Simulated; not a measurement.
## linear Hf chain: one bond drawn out

Wanted: the passage from contact to tunnelling in a linear Hf chain.

Method: DFT LDA, plane waves, PAW; relaxation of a chain's period, in the first sound run; inputs show where later runs differ.

### Step 1. The starting structure

The cell holds 1 atom: 1 Hf. Cell: a = 7.500 Å, b = 7.500 Å, c = 3.255 Å, α = 90.0°, β = 90.0°, γ = 90.0°. Vacuum lies along a and b. The structure's axis is c.

### Step 2. The relaxed wire

Band widths follow the bond lengths, so the chain is relaxed first. The atoms and the third cell vector are free; the box across stays fixed as vacuum. Moments are seeded so that a magnetic state can form if it lies lower. A Fermi-Dirac smearing is set since the result may be a metal. The pressure printed is a third of the stress's trace over the whole box, vacuum included; only the stress along the axis is relaxed.

Input file input.yaml:

```yaml
crystal:
  lattice:
    - [7.5, 0.0, 0.0]
    - [0.0, 7.5, 0.0]
    - [0.0, 0.0, 3.255]
  atoms:
    - { symbol: Hf, position: [0.5, 0.5, 0.0], spin: 1.0 }
magnetization:
  spin_polarized: true
kpoints:
  mp_grid: { grid: [1, 1, 25] }
scf:
  occupations: { method: fermi_dirac, width: 0.05 }
hamiltonian:
  xc: lda
relax:
  cell: { fix: [a, b, alpha, beta, gamma] }
  max_steps: 60
```

Command:

```
dft run input.yaml --threads 4 --pin off --max-ram 8192MiB --backend cpu --events-out ev --progress --plain --runs-dir out
```

Numbers of over 12 decimals in the logs are rounded to 6 here.

Output:

```text
Engine: dft, x86_64-unknown-linux-gnu
Pseudopotentials: kind: paw
Pseudopotential: Hf, paw, valence charge 26, recommended cutoff 420 eV (normal), Hf.paw
Functional definition: SPW92
  exchange = slater_x
  correlation = pw_c
Crystal: 1 atoms, lattice volume = 183.094 Å³
Basis set: ecut = 420 eV, 3587 PW (Γ)
Bands: 18, of which v1, the nominal top of the filled ones, is band 13 counted from 1 (12 counted from 0)
Symmetry: 16 space group operations
Space group: P4/mmm (ITA 123), of the structure as read, at distance tolerance 5.7e-5 Å
Magnetic group: BNS 123.339 (UNI 999), of the structure as read, at distance tolerance 5.7e-5 Å
k-points: 13 of 25
Non-local potential: Hf, projectors of the file, l = 0: 3, l = 1: 2, l = 2: 2, l = 3: 3
PAW form: soft (Blöchl's): semilocal exchange-correlation on the pseudo side does not see the compensation charge
PAW frozen core: Hf, regenerated for the run's functional, and the local potential with it (the file was generated under x = pbe(κ = 0.804, μ = 0.219515), c = pbe(β = 0.066725))
PAW one-centre angular grid: Hf, 590 points (default); XC on 64 Gauss nodes
Initial density: superposition of atomic densities (neutral atoms: chi_scale 0, normalization atom)
Starting moments: Σ|m| = 1 μB on 1 of 1 site
Initial wavefunctions: pseudopotential atomic-orbital guess
Functional: x = slater, c = lda
SCF iter   1: F=—  HF=-15471.349304 eV  |F-HF|=—  |Δ(HF+E_count)|=         —  Δρ=1.04e-2 (↑1.04e-2 ↓7.56e-3)  dr2=9.67e-1  dr2_m=1.15e-2  M=0.980 μB ∫|m|=0.980 μB  β_m=0.30  ethr=3.10e-3  ⟨swp⟩=5.0  Hψ=1964  notcnv=0
Mixer restart at iter 1: flushing history
preconditioner: auto → LDOS  [metal: Δε(μ)=0.061 eV  Ē_g=12.118 eV  σ=0.050 eV  W_gap=0.29  n_scr=22 (ndim 8)  ℏωp=11.6 eV  f_vac=0.642  D(μ)=4.75/eV (n_scr^D=30)]
spin=Collinear: LDOS preconditioning applied to the charge; magnetization (m = ρ↑ − ρ↓) channel mixes plain (no charge-response kernel on spin).
SCF iter   2: F=—  HF=-15471.297657 eV  |F-HF|=—  |Δ(HF+E_count)|=   5.16e-2  Δρ=6.82e-3 (↑6.82e-3 ↓5.14e-3)  dr2=4.62e-1  dr2_m=4.89e-3  M=0.991 μB ∫|m|=0.991 μB  β_m=0.58  ethr=3.10e-3  ⟨swp⟩=1.5  Hψ=689  notcnv=0
SCF iter   3: F=—  HF=-15471.241754 eV  |F-HF|=—  |Δ(HF+E_count)|=   5.59e-2  Δρ=2.40e-3 (↑2.40e-3 ↓2.29e-3)  dr2=2.78e-2  dr2_m=1.73e-4  M=0.984 μB ∫|m|=0.984 μB  β_m=0.79  ethr=1.78e-3  ⟨swp⟩=2.0  Hψ=633  notcnv=0
SCF iter   4: F=—  HF=-15471.260010 eV  |F-HF|=—  |Δ(HF+E_count)|=         —  Δρ=8.77e-4 (↑7.80e-4 ↓8.77e-4)  dr2=4.43e-3  dr2_m=2.80e-4  M=0.915 μB ∫|m|=0.915 μB  β_m=0.79  ethr=1.07e-4  ⟨swp⟩=2.4  Hψ=823  notcnv=0
Mixer restart at iter 4: flushing history
SCF iter   5: F=—  HF=-15471.260010 eV  |F-HF|=—  |Δ(HF+E_count)|=   5.06e-7  Δρ=6.61e-4 (↑5.97e-4 ↓6.61e-4)  dr2=2.16e-3  dr2_m=7.82e-5  M=0.896 μB ∫|m|=0.896 μB  β_m=0.64  ethr=1.70e-5  ⟨swp⟩=2.0  Hψ=818  notcnv=0
SCF iter   6: F=—  HF=-15471.258769 eV  |F-HF|=—  |Δ(HF+E_count)|=   1.24e-3  Δρ=5.04e-4 (↑4.25e-4 ↓5.04e-4)  dr2=9.40e-4  dr2_m=1.52e-4  M=0.877 μB ∫|m|=0.877 μB  β_m=0.82  ethr=8.32e-6  ⟨swp⟩=2.0  Hψ=805  notcnv=0
SCF iter   7: F=—  HF=-15471.259510 eV  |F-HF|=—  |Δ(HF+E_count)|=   7.40e-4  Δρ=4.65e-4 (↑4.48e-4 ↓4.65e-4)  dr2=2.38e-4  dr2_m=3.04e-4  M=0.784 μB ∫|m|=0.784 μB  β_m=0.91  ethr=3.62e-6  ⟨swp⟩=1.8  Hψ=618  notcnv=0
SCF iter   8: F=—  HF=-15471.260116 eV  |F-HF|=—  |Δ(HF+E_count)|=   6.06e-4  Δρ=5.14e-4 (↑5.14e-4 ↓4.67e-4)  dr2=9.26e-5  dr2_m=3.73e-4  M=0.699 μB ∫|m|=0.699 μB  β_m=0.33  ethr=9.15e-7  ⟨swp⟩=2.0  Hψ=816  notcnv=0
SCF iter   9: F=-15471.261164 eV  HF=-15471.261046 eV  |F-HF|=1.19e-4  |Δ(HF+E_count)|=   9.30e-4  Δρ=5.64e-4 (↑5.64e-4 ↓5.15e-4)  dr2=1.02e-4  dr2_m=4.57e-4  M=0.599 μB ∫|m|=0.599 μB  β_m=0.48  ethr=3.56e-7  ⟨swp⟩=2.0  Hψ=845  notcnv=0
SCF iter  10: F=-15471.262963 eV  HF=-15471.262832 eV  |F-HF|=1.31e-4  |Δ(HF+E_count)|=   1.79e-3  Δρ=5.08e-4 (↑5.08e-4 ↓4.66e-4)  dr2=4.67e-5  dr2_m=3.80e-4  M=0.422 μB ∫|m|=0.422 μB  β_m=0.99  ethr=3.56e-7  ⟨swp⟩=2.8  Hψ=963  notcnv=0
SCF iter  11: F=-15471.264975 eV  HF=-15471.264970 eV  |F-HF|=5.18e-6  |Δ(HF+E_count)|=   2.14e-3  Δρ=2.95e-4 (↑2.95e-4 ↓2.89e-4)  dr2=1.99e-5  dr2_m=1.38e-4  M=0.167 μB ∫|m|=0.167 μB  β_m=0.99  ethr=1.79e-7  ⟨swp⟩=3.3  Hψ=1205  notcnv=0
SCF iter  12: F=-15471.264173 eV  HF=-15471.261976 eV  |F-HF|=2.20e-3  |Δ(HF+E_count)|=   2.99e-3  Δρ=1.20e-3 (↑1.20e-3 ↓5.70e-4)  dr2=2.55e-3  dr2_m=5.67e-4  M=-0.206 μB ∫|m|=0.206 μB  β_m=0.99  ethr=7.65e-8  ⟨swp⟩=3.3  Hψ=1307  notcnv=0  recentre
SCF iter  13: F=-15471.265292 eV  HF=-15471.265189 eV  |F-HF|=1.03e-4  |Δ(HF+E_count)|=   3.21e-3  Δρ=3.40e-4 (↑3.40e-4 ↓1.34e-4)  dr2=2.41e-4  dr2_m=4.03e-5  M=0.046 μB ∫|m|=0.046 μB  β_m=1.00  ethr=7.65e-8  ⟨swp⟩=3.0  Hψ=1191  notcnv=0
SCF iter  14: F=-15471.265310 eV  HF=-15471.265196 eV  |F-HF|=1.14e-4  |Δ(HF+E_count)|=   7.16e-6  Δρ=2.60e-4 (↑1.99e-4 ↓2.60e-4)  dr2=1.33e-4  dr2_m=3.83e-5  M=0.041 μB ∫|m|=0.041 μB  β_m=1.00  ethr=7.65e-8  ⟨swp⟩=2.2  Hψ=856  notcnv=0
SCF iter  15: F=-15471.265344 eV  HF=-15471.265209 eV  |F-HF|=1.34e-4  |Δ(HF+E_count)|=   1.35e-5  Δρ=2.21e-4 (↑2.21e-4 ↓1.85e-4)  dr2=1.05e-4  dr2_m=2.29e-5  M=0.036 μB ∫|m|=0.036 μB  β_m=1.00  ethr=7.65e-8  ⟨swp⟩=2.0  Hψ=822  notcnv=0
SCF iter  16: F=-15471.265318 eV  HF=-15471.265234 eV  |F-HF|=8.32e-5  |Δ(HF+E_count)|=   2.49e-5  Δρ=2.61e-4 (↑1.65e-4 ↓2.61e-4)  dr2=2.06e-4  dr2_m=2.29e-5  M=0.020 μB ∫|m|=0.020 μB  β_m=1.00  ethr=7.65e-8  ⟨swp⟩=2.0  Hψ=826  notcnv=0
SCF iter  17: F=-15471.265288 eV  HF=-15471.265292 eV  |F-HF|=4.12e-6  |Δ(HF+E_count)|=   5.75e-5  Δρ=2.94e-4 (↑1.40e-4 ↓2.94e-4)  dr2=2.94e-4  dr2_m=3.02e-5  M=0.019 μB ∫|m|=0.019 μB  β_m=1.00  ethr=7.65e-8  ⟨swp⟩=2.0  Hψ=810  notcnv=0
SCF iter  18: F=-15471.265365 eV  HF=-15471.265262 eV  |F-HF|=1.03e-4  |Δ(HF+E_count)|=   2.97e-5  Δρ=1.65e-4 (↑1.65e-4 ↓1.63e-4)  dr2=7.98e-5  dr2_m=9.60e-6  M=0.020 μB ∫|m|=0.020 μB  β_m=1.00  ethr=7.65e-8  ⟨swp⟩=2.0  Hψ=832  notcnv=0
SCF iter  19: F=-15471.265392 eV  HF=-15471.265378 eV  |F-HF|=1.41e-5  |Δ(HF+E_count)|=   1.16e-4  Δρ=5.18e-5 (↑5.18e-5 ↓5.05e-5)  dr2=8.58e-6  dr2_m=5.52e-7  M=-0.001 μB ∫|m|=0.002 μB  β_m=1.00  ethr=7.65e-8  ⟨swp⟩=2.0  Hψ=846  notcnv=0
SCF iter  20: F=-15471.265394 eV  HF=-15471.265394 eV  |F-HF|=4.10e-8  |Δ(HF+E_count)|=   1.57e-5  Δρ=1.02e-5 (↑1.02e-5 ↓5.86e-6)  dr2=6.33e-7  dr2_m=2.63e-8  M=0.002 μB ∫|m|=0.002 μB  β_m=1.00  ethr=3.30e-8  ⟨swp⟩=2.0  Hψ=813  notcnv=0
[...]
SCF 3 converged in 11 iterations: F = -15471.834238 eV  dr2 = 2.03e-10
relax step   3: F+E_penalty+E_count = -15471.83423826 eV  Δ(F+E_penalty+E_count) = -2.915e-1 eV  max|allowed force component| = 0.000e0 eV/Å  Δτ_max = 0.0000 Å  P = -1.910 GPa  Ω = 165.242 Å³  energy of the carried Pulay correction = +7.238e-4 eV  fix = [a, b, alpha, beta, gamma]  reactions: a -0.385, b -0.385 GPa  (11 SCF iters, dr2 threshold 1.00e-7 eV, accepted)
[...]
relax step   4: F+E_penalty+E_count = -15472.09306327 eV  Δ(F+E_penalty+E_count) = -2.588e-1 eV  max|allowed force component| = 0.000e0 eV/Å  Δτ_max = 0.0000 Å  P = -1.645 GPa  Ω = 156.316 Å³  energy of the carried Pulay correction = +1.102e-3 eV  fix = [a, b, alpha, beta, gamma]  reactions: a -0.394, b -0.394 GPa  (12 SCF iters, dr2 threshold 1.00e-7 eV, accepted)
[...]
relax step   5: F+E_penalty+E_count = -15472.26620666 eV  Δ(F+E_penalty+E_count) = -1.731e-1 eV  max|allowed force component| = 0.000e0 eV/Å  Δτ_max = 0.0000 Å  P = -0.931 GPa  Ω = 147.162 Å³  energy of the carried Pulay correction = +1.502e-3 eV  fix = [a, b, alpha, beta, gamma]  reactions: a -0.415, b -0.415 GPa  (26 SCF iters, dr2 threshold 1.00e-7 eV, accepted)
[...]
relax step   6: F+E_penalty+E_count = -15472.30455991 eV  Δ(F+E_penalty+E_count) = -3.835e-2 eV  max|allowed force component| = 0.000e0 eV/Å  Δτ_max = 0.0000 Å  P = -0.380 GPa  Ω = 142.253 Å³  energy of the carried Pulay correction = +1.723e-3 eV  fix = [a, b, alpha, beta, gamma]  reactions: a -0.420, b -0.420 GPa  (12 SCF iters, dr2 threshold 1.00e-7 eV, accepted)
[...]
relax step   7: F+E_penalty+E_count = -15472.30514754 eV  Δ(F+E_penalty+E_count) = -5.876e-4 eV  max|allowed force component| = 0.000e0 eV/Å  Δτ_max = 0.0000 Å  P = -0.254 GPa  Ω = 141.453 Å³  energy of the carried Pulay correction = +1.759e-3 eV  fix = [a, b, alpha, beta, gamma]  reactions: a -0.423, b -0.423 GPa  (12 SCF iters, dr2 threshold 1.00e-7 eV, accepted)
[...]
relax step   8: F+E_penalty+E_count = -15472.30518213 eV  Δ(F+E_penalty+E_count) = -3.460e-5 eV  max|allowed force component| = 0.000e0 eV/Å  Δτ_max = 0.0000 Å  P = -0.284 GPa  Ω = 141.640 Å³  energy of the carried Pulay correction = +1.751e-3 eV  fix = [a, b, alpha, beta, gamma]  reactions: a -0.422, b -0.422 GPa  (11 SCF iters, dr2 threshold 1.71e-8 eV, accepted)
Initial wavefunctions: pseudopotential atomic-orbital guess (no wavefunctions were taken with the density)
iter 1 solved again at ethr=6.29e-8 eV; its pass at ethr=3.10e-3 eV (dr2=1.63e-5 eV) is discarded
SCF iter   1: F=—  HF=-15472.304324 eV  |F-HF|=—  |Δ(HF+E_count)|=         —  Δρ=3.72e-5 (↑3.72e-5 ↓3.72e-5)  dr2=1.03e-6  dr2_m=2.60e-11  M=-0.000 μB ∫|m|=0.000 μB  β_m=0.65  ethr=6.29e-8  ⟨swp⟩=3.8  Hψ=3518  notcnv=0
preconditioner: auto → LDOS  [metal: Δε(μ)=0.028 eV  Ē_g=12.122 eV  σ=0.050 eV  W_gap=0.14  n_scr=20 (ndim 8)  ℏωp=13.2 eV  f_vac=0.666  D(μ)=3.34/eV (n_scr^D=20)]
spin=Collinear: LDOS preconditioning applied to the charge; magnetization (m = ρ↑ − ρ↓) channel mixes plain (no charge-response kernel on spin).
SCF iter   2: F=—  HF=-15472.304323 eV  |F-HF|=—  |Δ(HF+E_count)|=   2.79e-7  Δρ=1.69e-5 (↑1.69e-5 ↓1.69e-5)  dr2=6.88e-7  dr2_m=2.16e-11  M=-0.000 μB ∫|m|=0.000 μB  β_m=0.38  ethr=3.97e-9  ⟨swp⟩=2.0  Hψ=808  notcnv=0
SCF iter   3: F=—  HF=-15472.304323 eV  |F-HF|=—  |Δ(HF+E_count)|=   7.18e-7  Δρ=1.19e-5 (↑1.19e-5 ↓1.19e-5)  dr2=1.13e-7  dr2_m=2.07e-11  M=-0.000 μB ∫|m|=0.000 μB  β_m=0.52  ethr=2.65e-9  ⟨swp⟩=2.0  Hψ=802  notcnv=0
SCF iter   4: F=—  HF=-15472.304323 eV  |F-HF|=—  |Δ(HF+E_count)|=   6.55e-8  Δρ=2.31e-6 (↑2.31e-6 ↓2.26e-6)  dr2=8.91e-9  dr2_m=1.51e-11  M=-0.000 μB ∫|m|=0.000 μB  β_m=0.76  ethr=4.36e-10  ⟨swp⟩=2.8  Hψ=842  notcnv=0
SCF iter   5: F=—  HF=-15472.304323 eV  |F-HF|=—  |Δ(HF+E_count)|=   4.71e-9  Δρ=3.32e-7 (↑3.32e-7 ↓3.29e-7)  dr2=6.58e-10  dr2_m=1.05e-11  M=-0.000 μB ∫|m|=0.000 μB  β_m=0.69  ethr=3.43e-11  ⟨swp⟩=2.0  Hψ=542  notcnv=0
SCF iter   6: F=—  HF=-15472.304323 eV  |F-HF|=—  |Δ(HF+E_count)|=  1.46e-11  Δρ=1.30e-7 (↑1.23e-7 ↓1.30e-7)  dr2=4.54e-11  dr2_m=9.40e-12  M=-0.000 μB ∫|m|=0.000 μB  β_m=0.78  ethr=2.53e-12  ⟨swp⟩=2.1  Hψ=544  notcnv=0
SCF iter   7: F=-15472.304323 eV  HF=-15472.304323 eV  |F-HF|=1.82e-12  |Δ(HF+E_count)|=  1.46e-11  Δρ=5.80e-8 (↑5.80e-8 ↓3.57e-8)  dr2=7.16e-12  dr2_m=2.05e-12  M=-0.000 μB ∫|m|=0.000 μB  ethr=1.00e-12  ⟨swp⟩=3.8  Hψ=2008  notcnv=0
the starting moments were not kept: the SCF closed with an absolute magnetisation of 4.6e-5 μB, where they sum to 1 μB in size (1 site). That is at most 0.1 of that sum.
SCF 9 converged in 7 iterations: F = -15472.304323 eV  dr2 = 7.16e-12
relax step   9: F+E_penalty+E_count = -15472.30432284 eV  Δ(F+E_penalty+E_count) = +8.593e-4 eV  max|allowed force component| = 0.000e0 eV/Å  Δτ_max = 0.0000 Å  P = -0.287 GPa  Ω = 141.640 Å³  fix = [a, b, alpha, beta, gamma]  reactions: a -0.424, b -0.424 GPa  stress off target by 1.16e-2 GPa on what of the cell is left free  SCF on the basis re-selected at this cell (its energy is not comparable with the rows above)  (7 SCF iters)
basis re-selected at this cell: Δ(F+E_penalty+E_count) = +8.593e-4 eV, ΔP = -0.003 GPa vs the last step (what re-selecting the basis moved, of the pressure what is left beyond the Pulay correction that the steps carried, after the strain that the cell walked since its last selection, with what the two solves' SCF thresholds leave and, on support functions, any second-order correction that the steps lacked; it is no measure of the basis error at this ecutwfc). The dense FFT grid was sized anew with the basis: this SCF ran on 54×54×18 points, the steps before it on 54×54×24, so part of this shift can come from that change (see relax.cell in the input reference). [rest of the remark cut]
SCF converged after 7 iterations
Magnetization: -0.0000 μB (13.0000 up, 13.0000 down)
Absolute magnetization: 0.0000 μB (∫|ρ↑−ρ↓|, with the PAW one-centre terms)
Spin contamination: 0.0000 ħ² per cell (⟨S²⟩ above its minimum at these occupations)
Per-site moments (μB) at R_I (Å): [(-1.824191937611915e-5, 1.038692)]
Free energy (F): -15472.304323 eV
Harris-Foulkes:  -15472.304323 eV  (|F-HF|=1.82e-12)
Internal energy: -15472.277063 eV  (E = F + TS)
E sigma→0 (E₀):  -15472.290693 eV
Entropy (-TS):   -0.027260 eV (-27.260 meV/atom)
Fermi energy:    0.178391 eV
--- Per-component energies (eV) ---
  E_band       = -486.524853
  E_kinetic    = 428.274531
  E_local      = -11955.715479  (includes V_loc(G=0)·N_el)
  E_nonlocal   = -1232.779801
  E_hartree    = 5562.391223
  E_xc         = -295.436291
  E_vxc        = -263.749028  (∫ρ·V_xc dr)
  E_paw        = -6686.271624  (= ΣΔE_a)
  E_vpaw       = 1412.662796  (= ΣTr[D̂ρ^β])
  E_aug_tail   = -0.000001  (compensation charges beyond the density's cutoff)
  E_ewald      = -1295.196863
  E_core_change = 2.457243  (= ΣΔE_core)
  E_smearing   = -0.027260  (= −TS)
  E_closure    = -0.000000  (closes the sum)
  Σ components = -15472.304323   (vs F -15472.304323, Δ=0.00e0)
--- Forces (eV/Å), atoms counted from 1 ---
  atom   1  Hf    -0.00000000     0.00000000     0.00000000
  max |Σ_I F_I| component: 1.89e-29 eV/Å
--- Stress (GPa, compression-positive) ---
       -0.424349       0.000000       0.000000
        0.000000      -0.424349       0.000000
        0.000000       0.000000      -0.011638
  P = ⅓ Tr σ = -0.2868 GPa (-2.868 kbar)
--- Relaxed structure (8 steps of the walk, 8 accepted, 1 SCFs on fresh bases) ---
  F+E_penalty+E_count = -15472.30432284 eV   max|allowed force component| = 0.000e0 eV/Å   (the final SCF, on the basis selected at the relaxed cell)
  cell:  # Å, volume = 141.6398 Å³
    - [7.5, 0.0, 0.0]
    - [0.0, 7.5, 0.0]
    - [0.0, 0.0, 2.518041]
  atoms:
    - { symbol: Hf, position: [0.5, 0.5, 0.0] }
```

It took 15 s on 4 threads of Intel Xeon Platinum 8375C at 2.90GHz (Ice Lake), shared host; peak memory 0.52 GiB; 53 s of CPU time.

The steps of the relaxation:

```
step  energy less that of the first step (eV)  largest force component (eV/Å)  pressure (GPa)  volume (Å³)
   1                                   0.0000                          0.0000           -1.82       183.09
   2                                  -0.2773                          0.0000           -1.98       174.17
   3                                  -0.5688                          0.0000           -1.91       165.24
   4                                  -0.8277                          0.0000           -1.64       156.32
   5                                  -1.0008                          0.0000           -0.93       147.16
   6                                  -1.0392                          0.0000           -0.38       142.25
   7                                  -1.0398                          0.0000           -0.25       141.45
   8                                  -1.0398                          0.0000           -0.28       141.64
  9*                                  -1.0389                          0.0000           -0.29       141.64
```

Relaxation steps marked * repeat the geometry before them on a plane-wave basis chosen anew for their cell, so energy and pressure can jump there.

```
cell as run  before  after   change
      c (Å)   3.255  2.518  -22.6 %
```

The relaxed structure:

```cif
data_structure
_symmetry_space_group_name_H-M 'P 1'
_symmetry_Int_Tables_number 1
_cell_length_a 7.5000
_cell_length_b 7.5000
_cell_length_c 2.5180
_cell_angle_alpha 90.000
_cell_angle_beta 90.000
_cell_angle_gamma 90.000
_cell_volume 141.64
loop_
_atom_site_label
_atom_site_type_symbol
_atom_site_fract_x
_atom_site_fract_y
_atom_site_fract_z
_atom_site_occupancy
Hf1 Hf 0.50000 0.50000 0.00000 1
```

Numbers from this step:

- energy at zero smearing: -15472.2907 eV
- cell length along the wire: 2.518 Å

The cell's length comes to 2.518 Å with no moment. That is -23 % against the start, more than a small adjustment.

The cell shrank by 22.6 % in its periodic edges.

(Continued in part 2 of 5.)

[Logs are printed without paths, hosts, clocks, repeated set-up lines and the standing remarks that a program may print on its own settings, such as how far it seeks lower states.]

[Hosts, paths, dates, database ids (printed as entryN), source tags and the programs' standing remarks are cut or masked in the printed files.]
